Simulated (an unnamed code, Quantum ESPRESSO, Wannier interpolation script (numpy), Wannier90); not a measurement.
# Berry curvature and Hall response of 2H MoCl2 monolayer, part 3 of 4

How large a transverse current does the Berry curvature of 2H MoCl2 monolayer drive, and how does it follow the filling?

Quantum ESPRESSO and Wannier90; PBE, plane waves, spinors with spin–orbit coupling; Wannier interpolation.

So far. Step 4 (Self-consistent run): The largest moment ends at 0.46 μB, far under the largest typed one.

**11. Berry-phase sums**

Level of this step: Wannier interpolation of PBE plane-wave DFT on spinors with spin-orbit coupling, PseudoDojo norm-conserving fully relativistic potentials; rigid bands, intrinsic parts; majority spin along the axis (Wannier interpolation script (numpy)).

Now the model is summed over the zone. Several meshes show the convergence; the finer ones use the symmetry of the state to skip equivalent points.

A script takes Wannier90's subspace and gauge as they are, with no iterations of its own, and reads the exact spin matrices. Pairs of states closer than 0.02 eV are damped in the spin and orbital sums (the key broadening serves the optics alone). Meshes are rounded to multiples of the Wannier mesh, and the results are averaged over the point group, which imposes its zeros and equalities. The cell holds 16.3 Å along the normal, vacuum included. Logs give S/cm of that cell; tables and results give the sheet's conductance, and components with a current or field along the normal have no meaning. The axis is that of the majority spin, which the programs print as a positive magnetization.

Input file berry.in:

```
seed = w
model = wannier90
reduce_mesh = true
fermi_energy = 2.21562
temperature = 300
threads = 4
electrons = 20
moments = -0.000 -0.000 0.459  -0.000 0.000 0.027  0.000 -0.000 0.027
meshes = 60 60 1  130 130 1  195 195 1
outer_window = -16.43 23.3
frozen_window = -16.43 4.73
broadening = 0.2
plane = -0.5 -0.5 -0.0  1 0 0  0 1 0
plane_points = 61
node_window = 0.2
node_mesh = 14
```

Launch:

```console
> python berry.py berry.in
```

Log:

```text
Wannier interpolation of Berry-phase quantities

 bands 94, functions 28, k-points 25 (5 5 1), neighbours 8
 states in the outer window: 72 to 93; frozen: 26 to 27
 subspace: Omega_I = 29.4091 A^2 [...]; least singular value of the projections 2.46e-01; [...]; share on the trial orbitals 0.9741
 total spread 37.5059 A^2
   n      centre (A)                     spread (A^2)
   1   -0.0002    0.0001    8.1600     2.8445
   2   -0.0006    0.0003    8.1600     2.9381
   3    0.0000    0.0000    8.1600     1.4281
   4    0.0000    0.0000    8.1600     1.4361
   5    0.0000    0.0100    8.1600     1.3001
   6    0.0000    0.0093    8.1600     1.3449
[...]
sums are averaged over 12 operations of the point group (6 with time reversal)
 Fermi level of the model for 20 electrons at 300 K: 2.2388 eV (+23 meV from the typed one)
 model ready after 2 s

 anomalous Hall conductivity at the Fermi level (S/cm)
   mesh            T = 0: yz          zx          xy    |  T: yz          zx          xy       seconds   points summed
   60   60    1          0.0         0.0       -14.6  |         0.0         0.0        -1.4       1.4      3600
  130  130    1          0.0         0.0         0.8  |         0.0         0.0        -1.0       1.3      3150
  195  195    1          0.0         0.0        -4.3  |         0.0         0.0        -2.6       2.6      6850
 mesh 60 60 1: spin Hall z:xy x:yz y:zx     183.5      -2.6     -22.9; orbital     992.2    -356.9     425.2; Nernst   0.000   0.000   0.081
 mesh 130 130 1: spin Hall z:xy x:yz y:zx     183.1      -2.6     -22.9; orbital     992.8    -356.8     424.5; Nernst   0.000   0.000   0.078
 mesh 195 195 1: spin Hall z:xy x:yz y:zx     182.4      -2.6     -22.9; orbital     992.3    -356.8     424.7; Nernst   0.000   0.000   0.075
 largest part removed by the averaging on the shifted mesh 60 60 1 (noise of model and mesh): ahc 0, shc 0, ohc 0

 at the Fermi level, T = 300 K: states below 20.000, density of states 3.477 /eV a cell
 anomalous Nernst conductivity yz zx xy (A/(m K)):     0.000     0.000     0.075
 plasma energies xx yy zz (eV):    2.968    2.968    0.000
 spin moment of the model (muB):    0.000    0.000    0.561
 orbital moment about the atoms (muB):   0.0000   0.0000  -0.0546
 spin Hall conductivity ((hbar/e) S/cm); rows current, columns field
   x         0.0        0.0        0.0
             0.0        0.0       -2.6
             0.0       22.9        0.0
   y         0.0        0.0        2.6
             0.0        0.0        0.0
           -22.9        0.0        0.0
   z         0.0      182.4        0.0
          -182.4        0.0        0.0
             0.0        0.0        0.0
 orbital (atom-centred) Hall conductivity ((hbar/e) S/cm); rows current, columns field
   x         0.0        0.0        0.0
             0.0        0.0     -356.8
             0.0     -424.7        0.0
   y         0.0        0.0      356.8
             0.0        0.0        0.0
           424.7        0.0        0.0
   z         0.0      992.3        0.0
          -992.3        0.0        0.0
             0.0        0.0        0.0
[...]
curvature map on 61 x 61 points: largest |Omega| x y z (A^2)        0.0        0.0       90.4

 touching points of neighbouring bands within 0.2 eV: 21 found (1 s; the search isn't exhaustive)
    k (fractional)              lower band  E-EF (eV)  Chern number
   0.2831   0.3095   0.0000       19      -0.124 line or unresolved
   0.4405   0.1716   0.0000       19       0.120 line or unresolved
   0.1712   0.4406   0.0000       19       0.121 line or unresolved
   0.0580   0.2481   0.0000       21       0.163 line or unresolved
   0.2479   0.0580   0.0000       21       0.163 line or unresolved
  -0.3937  -0.2073   0.0000       19       0.059 line or unresolved
  -0.2073  -0.3936   0.0000       19       0.059 line or unresolved
  -0.1805   0.2823   0.0000       21       0.012 line or unresolved
   0.2823  -0.1805   0.0000       21       0.012 line or unresolved
  -0.4058  -0.3693   0.0000       19       0.014 line or unresolved
  -0.3693  -0.4058   0.0000       19       0.014 line or unresolved
   0.2053   0.3665   0.0000       19       0.019 line or unresolved
   0.3671   0.2043   0.0000       19       0.021 line or unresolved
  -0.1381  -0.1390   0.0000       21      -0.016 line or unresolved
  -0.2877   0.1586   0.0000       21       0.072 line or unresolved
   0.1585  -0.2877   0.0000       21       0.072 line or unresolved
  -0.2757  -0.3227   0.0000       19      -0.072 line or unresolved
  -0.3225  -0.2758   0.0000       19      -0.072 line or unresolved
   0.1104   0.1799   0.0000       21       0.084 line or unresolved
  -0.1735  -0.1073   0.0000       21       0.004 line or unresolved
  -0.1073  -0.1735   0.0000       21       0.004 line or unresolved

 done after 9 s
```

Wall time 9.9 s (4 threads of Arm Neoverse V1, shared host); peak memory 0.19 GiB.

Counting electrons on the dense mesh moves the Fermi energy by +23 meV from the typed one; the mesh and smearing of the self-consistent run and the miss of the model all enter. All sums of the script use the moved value.

The model follows the run's bands within 1.5 eV of the Fermi energy to 36 meV r.m.s. and 128 meV at worst, inside the 50 and 400 meV that were set as limits.

On the meshes from coarse to fine the Hall conductance at 300 K reads -0.006, -0.004 and -0.011 e²/h. The value is small, and the last step changes it by about 0.006.

On the meshes from coarse to fine the spin Hall component z:xy at 300 K reads 0.773, 0.771 and 0.768 (hbar/e) e²/h. The last step changes it by under 1 %, so at the Fermi energy the sum has settled for this model.

T = 300 K, mesh [195, 195, 1]. Table of anomalous Hall conductivity, xy by shift of the Fermi energy, zero at the neutral filling:

```csv
shift of the Fermi energy (eV),"anomalous Hall conductivity, xy (e²/h)"
-1.50,-0.018
-1.40,-0.007
-1.30,0.001
-1.20,0.028
-1.10,0.07
-1.00,0.17
-0.90,0.311
-0.80,0.572
-0.65,-0.06
-0.55,-0.635
-0.45,-0.611
-0.35,-0.136
-0.25,-0.003
-0.15,0.179
-0.05,0.046
0.00,-0.011
0.05,-0.026
0.15,-0.091
0.25,0.462
0.35,0.831
0.45,0.667
0.55,1.22
0.65,1.07
0.80,-0.578
0.90,-0.902
1.00,-0.624
1.10,-0.659
1.20,-0.574
1.30,0.107
1.40,0.03
1.50,0.011
```

T = 300 K, mesh [195, 195, 1]. Spin Hall conductivity, z:xy against shift of the Fermi energy, zero at the neutral filling:

```
shift of the Fermi energy (eV)  spin Hall conductivity, z:xy ((hbar/e) e²/h)
                         -1.50                                        -0.005
                         -1.40                                             0
                         -1.30                                         0.003
                         -1.20                                        -0.011
                         -1.10                                        -0.032
                         -1.00                                        -0.085
                         -0.90                                        -0.193
                         -0.80                                        -0.387
                         -0.65                                        -0.355
                         -0.55                                         -0.41
                         -0.45                                        -0.353
                         -0.35                                        -0.097
                         -0.25                                        -0.011
                         -0.15                                         0.186
                         -0.05                                         0.696
                          0.00                                         0.768
                          0.05                                         0.696
                          0.15                                         0.537
                          0.25                                         0.665
                          0.35                                         0.698
                          0.45                                         0.428
                          0.55                                         0.171
                          0.65                                         0.119
                          0.80                                        -0.124
                          0.90                                        -0.233
                          1.00                                         -0.18
                          1.10                                        -0.072
                          1.20                                         0.012
                          1.30                                         0.074
                          1.40                                             0
                          1.50                                        -0.007
```

The orbital current is built from atom-centred L of all projected shells; its size, and at times its sign, hang on that choice and on the model.

T = 300 K, mesh [195, 195, 1]. Orbital Hall conductivity, z:xy against shift of the Fermi energy, zero at the neutral filling:

```
shift of the Fermi energy (eV)  orbital Hall conductivity, z:xy ((hbar/e) e²/h)
                         -1.50                                             1.31
                         -1.40                                             1.35
                         -1.35                                             1.36
                         -1.25                                             1.37
                         -1.20                                             1.41
                         -1.10                                             1.68
                         -1.00                                             2.29
                         -0.95                                             2.57
                         -0.85                                             3.20
                         -0.75                                             4.01
                         -0.70                                             4.22
                         -0.60                                             4.21
                         -0.55                                             4.24
                         -0.45                                             4.12
                         -0.35                                             3.65
                         -0.30                                             3.49
                         -0.20                                             3.29
                         -0.10                                             3.71
                         -0.05                                             4.08
                          0.00                                             4.18
                          0.05                                             4.01
                          0.10                                             3.77
                          0.20                                             3.65
                          0.30                                             4.07
                          0.35                                             3.95
                          0.45                                             2.80
                          0.55                                             1.27
                          0.60                                            0.751
                          0.70                                            0.833
                          0.75                                            0.714
                          0.85                                            0.416
                          0.95                                             0.61
                          1.00                                            0.905
                          1.10                                             1.35
                          1.20                                            0.879
                          1.25                                            0.535
                          1.35                                            0.116
                          1.40                                            0.058
                          1.50                                            0.019
```

Sign(Ω) log10(1 + |Ω|/Å²), Ω along z of the filled states over k along [1.0, 0.0, 0.0] and k along [0.0, 1.0, 0.0].

Ten even steps from '_' (-1.25) to '@' (1.63), each cell a mean:
```
====----======----======----======++++====..____====++++====
======--++++++==--==++++==========++++++++++++++++++**++++++
++++====**++++++======++++++++====++++++****######******++++
--------==++++++++==++++++++++----------==++**########++====
::::::::::::==++++++====++++==::::::::--::..==########**--..
::--------::--==--____....::----::::--------..::****##**::__
..--==--------==__::........::..----------==--__==++****==..
--::----------++==**==::::::--**++++==--------::====****++==
++--::::------##**%%%%##++++**##%%####++------::----++++++++
++++--::::::--==++%%@@@@%%######@@@@%%++==--::::----++++++++
======----::--==..**##%%##======++@@##**--::--::----========
========++==++++::::--==****====++##++--::__--====++++======
--------++++++++++..__..::==##++++##==::..__..++++++++++----
--------==++++++++==..__..::++%%@@@@**--..____==++++++++++--
==::::::====++========--__..--**%%@@%%**--____--++==========
==--::::::--==--======++==::..--++####++--__::++++++====--==
==**::....::++==--====++++++==--==++****==--==++++++++====--
==++..______..========++++++==::::----------::--==++++++====
==--::..__..__..::--==++++++++--::::--------::::--++++++++==
--::::::..____..::::::------====--::::--------::----====----
----::::::::====::::::------======--------==--::----======--
==----::==--++====----------======++==--::::::..====++======
```
Columns: k along [1.0, 0.0, 0.0] from -0.5 to 0.5; rows upwards: k along [0.0, 1.0, 0.0] from -0.5 to 0.5.

(Part 3 of 4 ends here.)

[Logs and program files are shortened in this print: banners, set-up blocks, solver, clock and traceback lines can be left out without a mark of their own.]

[Logs are printed without paths, hosts, clocks, repeated set-up lines and the standing remarks that a program may print on its own settings, such as how far it seeks lower states.]

[Hosts, paths, dates, database ids (printed as entryN), source tags and the programs' standing remarks are cut or masked in the printed files.]

[Where a cell is said to come from a database of computed structures, the database is the Materials Project.]

[Lattice constants of own cells that a recipe calls measured were typed without a cited source.]

[This study's Quantum ESPRESSO runs used version 7.5.]
